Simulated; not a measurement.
# LiCl (001) on Pb(100): work function and capacitance, part 2 of 2

Wanted: Δφ, ε and EOT of LiCl (001) on Pb(100).

Plane-wave DFT, PBE-D3(BJ), built-in PAW (set soft_1); PAW set soft_1 (the session's first sound run).

So far, work function, upper face (eV): step 2 (the bare metal) 3.90; step 3 (6 atoms, units 1) 4.01; step 7 (8 atoms, units 2) 3.92.

## 10. Response with the atoms held, 8 atoms, units 2

This step: plane-wave DFT, PBE-D3(BJ), built-in PAW (set soft_1); a film on a metal in a field, atoms held; PAW set soft_1.

This step gave:

- equivalent conductor thickness p/(ε₀AE): 14.00 Å
- distance between the outer atoms: 13.05 Å
- vacuum-equivalent thickness: 0.7712 Å
- film thickness: 5.916 Å

Local field over the applied field, running mean. From the potentials at -0.1 and 0.1 V/Å; running mean over 2.402 and then 2.57 Å. Local field over applied field against z:

```csv
z (Å),local field over applied field
4.5,0.980
5.0,0.957
5.5,0.912
6.0,0.838
6.5,0.730
7.0,0.595
7.5,0.445
8.0,0.299
8.5,0.175
9.0,0.0840
9.5,0.0267
10.0,-0.00162
10.5,-0.00950
11.0,-0.00568
11.5,0.00201
12.0,0.00875
12.5,0.0120
13.0,0.0104
13.5,0.00500
14.0,-0.00175
14.5,-0.00481
15.0,0.00268
15.5,0.0274
16.0,0.0715
16.5,0.131
17.0,0.195
17.5,0.253
18.0,0.294
18.5,0.315
19.0,0.322
19.5,0.322
20.0,0.320
20.5,0.320
21.0,0.325
21.5,0.344
22.0,0.388
22.5,0.464
23.0,0.567
23.5,0.686
24.0,0.799
24.5,0.888
25.0,0.948
25.5,0.980
26.0,0.993
```

Electrons, planar mean, per unit field. Induced electron density against z:

```csv
z (Å),induced electron density (e/Å³ per V/Å)
4.5,5.6e-5
5.0,1.3e-4
5.5,2.9e-4
6.0,6.1e-4
6.5,0.00123
7.0,0.00223
7.5,0.00318
8.0,0.00261
8.5,5.7e-4
9.0,7.7e-5
9.5,-3.8e-5
10.0,4.7e-4
10.5,-3.0e-5
11.0,-3.1e-4
11.5,-3.5e-4
12.0,-1.5e-4
12.5,-6.9e-5
13.0,2.1e-4
13.5,2.4e-4
14.0,3.9e-4
14.5,2.6e-5
15.0,-4.2e-4
15.5,-6.2e-5
16.0,-1.4e-4
16.5,-6.6e-4
17.0,-0.00199
17.5,-0.00215
18.0,-1.9e-4
18.5,0.00183
19.0,0.00110
19.5,-1.5e-4
20.0,-0.00178
20.5,-0.00104
21.0,0.00141
21.5,0.00167
22.0,-1.6e-4
22.5,-0.00187
23.0,-0.00345
23.5,-0.00213
24.0,-8.8e-4
24.5,-3.2e-4
25.0,-1.0e-4
25.5,-3.1e-5
26.0,-8.9e-6
```

From the metal's top layer to the film's top atom it is 5.9 Å, gap included. Seen from far outside, the potential is that of a bare conductor whose surface lies 0.77 Å under the top atom: the vacuum-equivalent thickness, 0.77 Å.

## 11. Film on the metal, relaxed, 10 atoms, units 3

This step: plane-wave DFT, PBE-D3(BJ), built-in PAW (set soft_1); PAW set soft_1.

System of this step: 3 units of LiCl (001) on Pb(100). The cell holds 10 atoms: 4 Pb, 3 Li and 3 Cl. Its edges and angles: a = 3.635 Å, b = 3.635 Å, c = 33.222 Å, α = 90.0°, β = 90.0°, γ = 90.0°. Regions: metal, 4 atoms (4 Pb); film, 6 atoms (3 Li and 3 Cl). Vacuum lies along c.

input.yaml

```yaml
crystal:
  lattice:
    - [3.63452886, 0.0, 0.0]
    - [0.0, 3.63452886, 0.0]
    - [0.0, 0.0, 33.2216041098]
  atoms:
    - { symbol: Pb, position: [0.5, 0.5, 0.2709080504] }
    - { symbol: Pb, position: [0.0, 0.0, 0.3431963931] }
    - { symbol: Pb, position: [0.5, 0.5, 0.4154847358] }
    - { symbol: Pb, position: [0.0, 0.0, 0.4877730785] }
    - { symbol: Li, position: [0.0, 0.0, 0.574373352] }
    - { symbol: Cl, position: [0.5, 0.5, 0.574373352] }
    - { symbol: Li, position: [0.5, 0.5, 0.6517326508] }
    - { symbol: Cl, position: [0.0, 0.0, 0.6517326508] }
    - { symbol: Li, position: [0.0, 0.0, 0.7290919496] }
    - { symbol: Cl, position: [0.5, 0.5, 0.7290919496] }
kpoints:
  mp_grid: { grid: [10, 10, 1] }
hamiltonian:
  xc: pbe
  dispersion: d3bj
  pseudopotentials: { kind: paw, paw: { folder: soft_1 } }
scf:
  occupations: { method: fermi_dirac, width: 0.1 }
  convergence: { dr2_threshold: 1.0e-09 }
efield:
  axis: 3
  dipole_correction: true
  ramp_position: 0.97
  ramp_width: 0.06
relax:
  f_tol: 0.01
  max_steps: 90
  constraints: [{ sites: [0, 1] }]
output:
  write_potential: true
  write_density: true
  volumetric_format: npy
```

Started as:

```console
$ dft run input.yaml --threads 4 --pin off --max-ram 8192MiB --backend cpu --events-out ev --progress --plain --runs-dir out
```

Wall time 1.8 min (4 threads of Arm Neoverse V1, shared host); peak memory 0.96 GiB.

Relaxation path:

```csv
step,energy less that of the first step (eV),largest force component (eV/Å)
1,0.0000,0.7864
2,-0.1447,0.2106
3,-0.1730,0.0671
4,-0.1774,0.0337
5,-0.1792,0.0189
6,-0.1797,0.0064
7,-0.1797,0.0037
```

The run keeps the 8 symmetry operations that it works with, so distortions that break them were not tested.

The atoms that moved most (Å):

```csv
atom,dx,dy,dz,length
Li5,0.000,0.000,0.464,0.464
Cl6,0.000,0.000,0.321,0.321
Li7,0.000,0.000,0.292,0.292
Cl8,0.000,0.000,0.289,0.289
Cl10,0.000,0.000,0.278,0.278
Li9,0.000,0.000,0.114,0.114
Pb3,0.000,0.000,0.111,0.111
Pb4,0.000,0.000,-0.075,0.075
```

The relaxation took 7 steps and lowered the energy by 0.18 eV; the largest force on the free atoms ends at 0.0037 eV/Å.

The work function is now 3.95 eV, +0.05 eV from the bare metal.

## 12. Atoms held, 10 atoms, units 3, field 0.1 V/Å

input.yaml

```yaml
crystal:
  lattice:
    - [3.63452886, 0.0, 0.0]
    - [0.0, 3.63452886, 0.0]
    - [0.0, 0.0, 33.2216041098]
  atoms:
    - { symbol: Pb, position: [0.5, 0.5, 0.2709080504] }
    - { symbol: Pb, position: [0.0, 0.0, 0.3431963931] }
    - { symbol: Pb, position: [0.5, 0.5, 0.4188266089] }
    - { symbol: Pb, position: [0.0, 0.0, 0.4855229827] }
    - { symbol: Li, position: [0.0, 0.0, 0.5883424889] }
    - { symbol: Cl, position: [0.5, 0.5, 0.5840444495] }
    - { symbol: Li, position: [0.5, 0.5, 0.6605254459] }
    - { symbol: Cl, position: [0.0, 0.0, 0.6604203704] }
    - { symbol: Li, position: [0.0, 0.0, 0.7325350157] }
    - { symbol: Cl, position: [0.5, 0.5, 0.7374632945] }
kpoints:
  mp_grid: { grid: [10, 10, 1] }
hamiltonian:
  xc: pbe
  dispersion: d3bj
  pseudopotentials: { kind: paw, paw: { folder: soft_1 } }
scf:
  occupations: { method: fermi_dirac, width: 0.1 }
  convergence: { dr2_threshold: 1.0e-10 }
efield:
  axis: 3
  dipole_correction: true
  ramp_position: 0.9632
  ramp_width: 0.0819
  amplitude: 0.1
output:
  write_potential: true
  write_density: true
  volumetric_format: npy
```

The job ended after 28 s (4 threads; peak memory 1 GiB; 1.8 min of CPU time).

The dipole is 0.112 e·Å.

## 13. Single point, 10 atoms, units 3, field -0.1 V/Å

Edit input.yaml of step 12 so:

```diff
@@ -30,3 +30,3 @@
   ramp_width: 0.0819
-  amplitude: 0.1
+  amplitude: -0.1
 output:
```

Run time: 28 s. Hardware: 4 threads; peak memory 1 GiB; 1.8 min of CPU time.

The dipole is -0.117 e·Å.

## 14. Response with the atoms held, 10 atoms, units 3

This step: plane-wave DFT, PBE-D3(BJ), built-in PAW (set soft_1); a film on a metal in a field, atoms held; PAW set soft_1.

Local field over the applied field, running mean. From the potentials at -0.1 and 0.1 V/Å; running mean over 2.402 and then 2.57 Å. The local field over applied field by z:

z (Å), local field over applied field and a bar from the least value:
```
      4.5      0.980 ##############################
      5.0      0.957 #############################
      5.5      0.912 ############################
      6.0      0.838 #########################
      6.5      0.730 ######################
      7.0      0.595 ##################
      7.5      0.445 ##############
      8.0      0.299 #########
      8.5      0.175 ######
      9.0      0.084 ###
      9.5      0.027 #
     10.0     -0.002 
     10.5     -0.009 
     11.0     -0.006 
     11.5      0.002 
     12.0      0.009 #
     12.5      0.012 #
     13.0      0.010 #
     13.5      0.005 
     14.0     -0.002 
     14.5     -0.005 
     15.0      0.003 
     15.5      0.027 #
     16.0      0.071 ##
     16.5      0.130 ####
     17.0      0.193 ######
     17.5      0.249 ########
     18.0      0.289 #########
     18.5      0.309 ##########
     19.0      0.316 ##########
     19.5      0.317 ##########
     20.0      0.318 ##########
     20.5      0.322 ##########
     21.0      0.328 ##########
     21.5      0.333 ##########
     22.0      0.335 ##########
     22.5      0.333 ##########
     23.0      0.330 ##########
     23.5      0.330 ##########
     24.0      0.346 ###########
     24.5      0.389 ############
     25.0      0.465 ##############
     25.5      0.570 #################
     26.0      0.690 #####################
     26.5      0.801 ########################
     27.0      0.890 ###########################
     27.5      0.949 #############################
     28.0      0.980 ##############################
     28.5      0.993 ##############################
```

From the metal's top layer to the film's top atom it is 8.4 Å, gap included. Seen from far outside, the potential is that of a bare conductor whose surface lies 1.55 Å under the top atom: the vacuum-equivalent thickness, 1.55 Å.

## 15. Film on the metal, relaxed, 14 atoms, units 5

This step: plane-wave DFT, PBE-D3(BJ), built-in PAW (set soft_1); PAW set soft_1.

System of this step: 5 units of LiCl (001) on Pb(100). The cell holds 14 atoms: 4 Pb, 5 Li and 5 Cl. Cell: a = 3.635 Å, b = 3.635 Å, c = 38.362 Å, α = 90.0°, β = 90.0°, γ = 90.0°. Regions: metal, 4 atoms (4 Pb); film, 10 atoms (5 Li and 5 Cl). Vacuum lies along c.

input.yaml

```yaml
crystal:
  lattice:
    - [3.63452886, 0.0, 0.0]
    - [0.0, 3.63452886, 0.0]
    - [0.0, 0.0, 38.3616041098]
  atoms:
    - { symbol: Pb, position: [0.5, 0.5, 0.2346095845] }
    - { symbol: Pb, position: [0.0, 0.0, 0.2972121466] }
    - { symbol: Pb, position: [0.5, 0.5, 0.3598147087] }
    - { symbol: Pb, position: [0.0, 0.0, 0.4224172708] }
    - { symbol: Li, position: [0.0, 0.0, 0.4974141346] }
    - { symbol: Cl, position: [0.5, 0.5, 0.4974141346] }
    - { symbol: Li, position: [0.5, 0.5, 0.5644082048] }
    - { symbol: Cl, position: [0.0, 0.0, 0.5644082048] }
    - { symbol: Li, position: [0.0, 0.0, 0.6314022751] }
    - { symbol: Cl, position: [0.5, 0.5, 0.6314022751] }
    - { symbol: Li, position: [0.5, 0.5, 0.6983963453] }
    - { symbol: Cl, position: [0.0, 0.0, 0.6983963453] }
    - { symbol: Li, position: [0.0, 0.0, 0.7653904155] }
    - { symbol: Cl, position: [0.5, 0.5, 0.7653904155] }
kpoints:
  mp_grid: { grid: [10, 10, 1] }
hamiltonian:
  xc: pbe
  dispersion: d3bj
  pseudopotentials: { kind: paw, paw: { folder: soft_1 } }
scf:
  occupations: { method: fermi_dirac, width: 0.1 }
  convergence: { dr2_threshold: 1.0e-09 }
efield:
  axis: 3
  dipole_correction: true
  ramp_position: 0.97
  ramp_width: 0.06
relax:
  f_tol: 0.01
  max_steps: 90
  constraints: [{ sites: [0, 1] }]
output:
  write_potential: true
  write_density: true
  volumetric_format: npy
```

The job ended after 3.1 min (4 threads; peak memory 1.3 GiB; 12 min of CPU time).

The steps of the relaxation:

```csv
step,energy less that of the first step (eV),largest force component (eV/Å)
1,0.0000,0.7852
2,-0.1603,0.2234
3,-0.1944,0.0580
4,-0.1977,0.0332
5,-0.1987,0.0038
6,-0.1995,0.0093
7,-0.1999,0.0065
8,-0.2000,0.0024
```

The run keeps the 8 symmetry operations that it works with, so distortions that break them were not tested.

The atoms that moved most (Å):

```csv
atom,dx,dy,dz,length
Li5,0.000,0.000,0.474,0.474
Cl6,0.000,0.000,0.312,0.312
Cl8,0.000,0.000,0.296,0.296
Li7,0.000,0.000,0.243,0.243
Cl10,0.000,0.000,0.203,0.203
Li9,0.000,0.000,0.202,0.202
Li11,0.000,0.000,0.168,0.168
Cl14,0.000,0.000,0.116,0.116
```

Final coordinates:

```cif
data_structure
_symmetry_space_group_name_H-M 'P 1'
_symmetry_Int_Tables_number 1
_cell_length_a 3.6345
_cell_length_b 3.6345
_cell_length_c 38.3616
_cell_angle_alpha 90.000
_cell_angle_beta 90.000
_cell_angle_gamma 90.000
_cell_volume 506.75
loop_
_atom_site_label
_atom_site_type_symbol
_atom_site_fract_x
_atom_site_fract_y
_atom_site_fract_z
_atom_site_occupancy
Pb1 Pb 0.50000 0.50000 0.23461 1
Pb2 Pb 0.00000 0.00000 0.29721 1
Pb3 Pb 0.50000 0.50000 0.36276 1
Pb4 Pb 0.00000 0.00000 0.42050 1
Li5 Li 0.00000 0.00000 0.50978 1
Cl6 Cl 0.50000 0.50000 0.50556 1
Li7 Li 0.50000 0.50000 0.57075 1
Cl8 Cl 0.00000 0.00000 0.57213 1
Li9 Li 0.00000 0.00000 0.63668 1
Cl10 Cl 0.50000 0.50000 0.63671 1
Li11 Li 0.50000 0.50000 0.70276 1
Cl12 Cl 0.00000 0.00000 0.70127 1
Li13 Li 0.00000 0.00000 0.76366 1
Cl14 Cl 0.50000 0.50000 0.76841 1
```

Running mean over 2.402 and then 2.57 Å of the planar mean; the ramp of the sawtooth is left out. Electron's electrostatic potential energy less the Fermi level against z:

```csv
z (Å),electron's electrostatic potential energy less the Fermi level (eV)
4,3.91
6,3.58
8,-1.34
10,-4.99
12,-4.78
14,-5.32
16,-4.75
18,-1.34
20,-2.80
22,-2.92
24,-2.85
26,-2.89
28,-2.89
30,-1.14
32,3.47
34,3.94
```

The relaxation took 8 steps and lowered the energy by 0.20 eV; the largest force on the free atoms ends at 0.0024 eV/Å.

By hand: a sheet of dipoles makes a step −p/(ε₀A) in the electron's potential. With e/ε₀ = 180.95 V·Å, p = -0.002013 e·Å and A = 13.21 Å², that is −180.95 × (-0.002013) / 13.21 = +0.028 eV, and the two vacuum levels of the run differ by +0.028 eV.

The work function is now 3.94 eV, +0.04 eV from the bare metal.

## 16. Atoms held, 14 atoms, units 5, field 0.1 V/Å

input.yaml

```yaml
crystal:
  lattice:
    - [3.63452886, 0.0, 0.0]
    - [0.0, 3.63452886, 0.0]
    - [0.0, 0.0, 38.3616041098]
  atoms:
    - { symbol: Pb, position: [0.5, 0.5, 0.2346095845] }
    - { symbol: Pb, position: [0.0, 0.0, 0.2972121466] }
    - { symbol: Pb, position: [0.5, 0.5, 0.362758397] }
    - { symbol: Pb, position: [0.0, 0.0, 0.4205030599] }
    - { symbol: Li, position: [0.0, 0.0, 0.5097787684] }
    - { symbol: Cl, position: [0.5, 0.5, 0.5055586762] }
    - { symbol: Li, position: [0.5, 0.5, 0.5707531595] }
    - { symbol: Cl, position: [0.0, 0.0, 0.5721327123] }
    - { symbol: Li, position: [0.0, 0.0, 0.6366800844] }
    - { symbol: Cl, position: [0.5, 0.5, 0.636705737] }
    - { symbol: Li, position: [0.5, 0.5, 0.7027627821] }
    - { symbol: Cl, position: [0.0, 0.0, 0.7012706587] }
    - { symbol: Li, position: [0.0, 0.0, 0.7636626371] }
    - { symbol: Cl, position: [0.5, 0.5, 0.7684098963] }
kpoints:
  mp_grid: { grid: [10, 10, 1] }
hamiltonian:
  xc: pbe
  dispersion: d3bj
  pseudopotentials: { kind: paw, paw: { folder: soft_1 } }
scf:
  occupations: { method: fermi_dirac, width: 0.1 }
  convergence: { dr2_threshold: 1.0e-10 }
efield:
  axis: 3
  dipole_correction: true
  ramp_position: 0.9639
  ramp_width: 0.0752
  amplitude: 0.1
output:
  write_potential: true
  write_density: true
  volumetric_format: npy
```

Run time: 47 s. Hardware: 4 threads; peak memory 1.5 GiB.

The dipole is 0.137 e·Å.

## 17. Atoms held, 14 atoms, units 5, field -0.1 V/Å

Edit input.yaml of step 16 so:

```diff
@@ -34,3 +34,3 @@
   ramp_width: 0.0752
-  amplitude: 0.1
+  amplitude: -0.1
 output:
```

The job ended after 50 s (4 threads; peak memory 1.4 GiB; 3.1 min of CPU time).

The dipole is -0.140 e·Å.

## 18. Response with the atoms held, 14 atoms, units 5

This step: plane-wave DFT, PBE-D3(BJ), built-in PAW (set soft_1); a film on a metal in a field, atoms held; PAW set soft_1.

Local field over the applied field, running mean. From the potentials at -0.1 and 0.1 V/Å; running mean over 2.402 and then 2.57 Å. Local field over applied field against z:

```csv
z (Å),local field over applied field
5,0.957
6,0.838
7,0.595
8,0.299
9,0.0840
10,-0.00163
11,-0.00568
12,0.00879
13,0.0104
14,-0.00170
15,0.00289
16,0.0712
17,0.193
18,0.289
19,0.317
20,0.319
21,0.328
22,0.335
23,0.335
24,0.334
25,0.335
26,0.336
27,0.337
28,0.331
29,0.349
30,0.471
31,0.697
32,0.895
33,0.981
```

From the metal's top layer to the film's top atom it is 13.3 Å, gap included. Seen from far outside, the potential is that of a bare conductor whose surface lies 3.23 Å under the top atom: the vacuum-equivalent thickness, 3.23 Å.

## 19. Work function against thickness

This step: plane-wave DFT, PBE-D3(BJ), built-in PAW (set soft_1); work function against the film's thickness; PAW set soft_1.

The runs are now put side by side.

Work function, upper face against units of the film:

```csv
units of the film,"work function, upper face (eV)"
0.00,3.90
1.00,4.01
2.00,3.92
3.00,3.95
5.00,3.94
```

Dipole along the normal against units of the film:

```csv
units of the film,dipole along the normal (e·Å)
0.00,-7.1e-4
1.00,-0.00731
2.00,-2.3e-4
3.00,-0.00255
5.00,-0.00201
```

## 20. Capacitance series, atoms held

This step: plane-wave DFT, PBE-D3(BJ), built-in PAW (set soft_1); capacitance of a film on a metal against thickness, atoms held; PAW set soft_1.

Films in series add their inverse capacitances, so the voltage drop grows with thickness at the rate 1/ε.

This step gave:

| Quantity | Value |
| --- | --- |
| slope | 0.3415 |
| ε of the interior | 2.928 |
| intercept of the fit | -1.312 Å |

The vacuum-equivalent thickness by film thickness:

```csv
film thickness (Å),vacuum-equivalent thickness (Å)
3.41,-0.197
5.92,0.771
8.37,1.55
13.35,3.23
```

By hand, from the thinnest and the thickest film: slope = (3.229 − (-0.197)) / (13.346 − 3.406) = 0.345, so ε = 1/0.345 = 2.90.

## 21. Varying the input: efield.amplitude = -0.05

This step: plane-wave DFT, PBE-D3(BJ), built-in PAW (set soft_1).

System of this step: 1 unit of LiCl (001) on Pb(100). The cell holds 6 atoms: 4 Pb, 1 Li and 1 Cl. Its edges and angles: a = 3.635 Å, b = 3.635 Å, c = 28.082 Å, α = 90.0°, β = 90.0°, γ = 90.0°. Regions: metal, 4 atoms (4 Pb); film, 2 atoms (1 Li and 1 Cl). Vacuum lies along c.

A run with a changed input: it repeats the earlier run at 0.1 V/Å, 1 unit with efield.amplitude from 0.1 to -0.05.

input.yaml, the sections that differ from step 17:

```yaml
crystal:
  lattice:
    - [3.63452886, 0.0, 0.0]
    - [0.0, 3.63452886, 0.0]
    - [0.0, 0.0, 28.0816041098]
  atoms:
    - { symbol: Pb, position: [0.5, 0.5, 0.3204945118] }
    - { symbol: Pb, position: [0.0, 0.0, 0.4060143665] }
    - { symbol: Pb, position: [0.5, 0.5, 0.4955064265] }
    - { symbol: Pb, position: [0.0, 0.0, 0.574426894] }
    - { symbol: Li, position: [0.0, 0.0, 0.6950397662] }
    - { symbol: Cl, position: [0.5, 0.5, 0.6957151269] }
efield:
  axis: 3
  dipole_correction: true
  ramp_position: 0.9628
  ramp_width: 0.0906
  amplitude: -0.05
# kpoints, hamiltonian, scf, output: as in step 17
```

Elapsed: 17 s, on 4 threads; peak memory 0.78 GiB.

This step gave:

```
energy at zero smearing : -48923.8937 eV
dipole along the normal : -0.05277 e·Å
```

```csv
quantity,this run,earlier run,difference
dipole along the normal (e·Å),-0.05277,0.08374,-0.14
```

The applied field differs between the two, so the dipoles differ in any case.

## 22. The same run with other settings: scf.mixing.preconditioner = "local_kerker"

Another changed input: it repeats the earlier run at 0.1 V/Å, 1 unit with scf.mixing.preconditioner to local_kerker.

Edit input.yaml of step 21 so:

```diff
@@ -21,2 +21,3 @@
   convergence: { dr2_threshold: 1.0e-10 }
+  mixing: { preconditioner: local_kerker }
 efield:
@@ -26,3 +27,3 @@
   ramp_width: 0.0906
-  amplitude: -0.05
+  amplitude: 0.1
 output:
```

The job ended after 18 s (4 threads; peak memory 0.76 GiB; 66 s of CPU time).

Numbers from this step:

```yaml
energy_at_zero_smearing: -48923.8961 eV
dipole_along_the_normal: 0.08374 e·Å
```

```csv
quantity,this run,earlier run,difference
dipole along the normal (e·Å),0.08374,0.08374,4.0e-6
```

The dipole moves by under 0.5 % or 5e-5 e·Å. The run took 18 SCF cycles against 12.

## 23. Summary of results

```yaml
work_function_of_the_strained_metal: 3.90 eV
work_function_with_1_unit: 4.01 eV
work_function_with_2_units: 3.92 eV
work_function_with_3_units: 3.95 eV
work_function_with_5_units: 3.94 eV
electronic_eps_of_the_film: 2.93
vacuum_equivalent_thickness_5_units_atoms_held: 3.23 Å
```

**Reading.** The thickest film changes the work function by +0.04 eV, to 3.94 eV, and the film's electronic ε comes to 2.93. The change is set by the first layers and then levels off. Each further ångström of film adds 0.34 Å of vacuum-equivalent thickness with the atoms held. The intercept, -1.3 Å, holds the interface and the free surface together; it counts up to the top atom, and the screening charge reaches about an ångström beyond that. Film thickness counts from the metal's top layer to the film's top atom, and the fit includes the thinnest film, which has no interior. The metal is strained by 3.8 % against its tabulated lattice to fit the film, and one registry was run.

[Logs are printed without paths, hosts, clocks, repeated set-up lines and the standing remarks that a program may print on its own settings, such as how far it seeks lower states.]

[Hosts, paths, dates, database ids (printed as entryN), source tags and the programs' standing remarks are cut or masked in the printed files.]

[Maps of the electrostatic potential energy from the program leave out the sawtooth potential of an applied field or a dipole correction, so their vacuum need not be flat; planar profiles and work functions include it.]
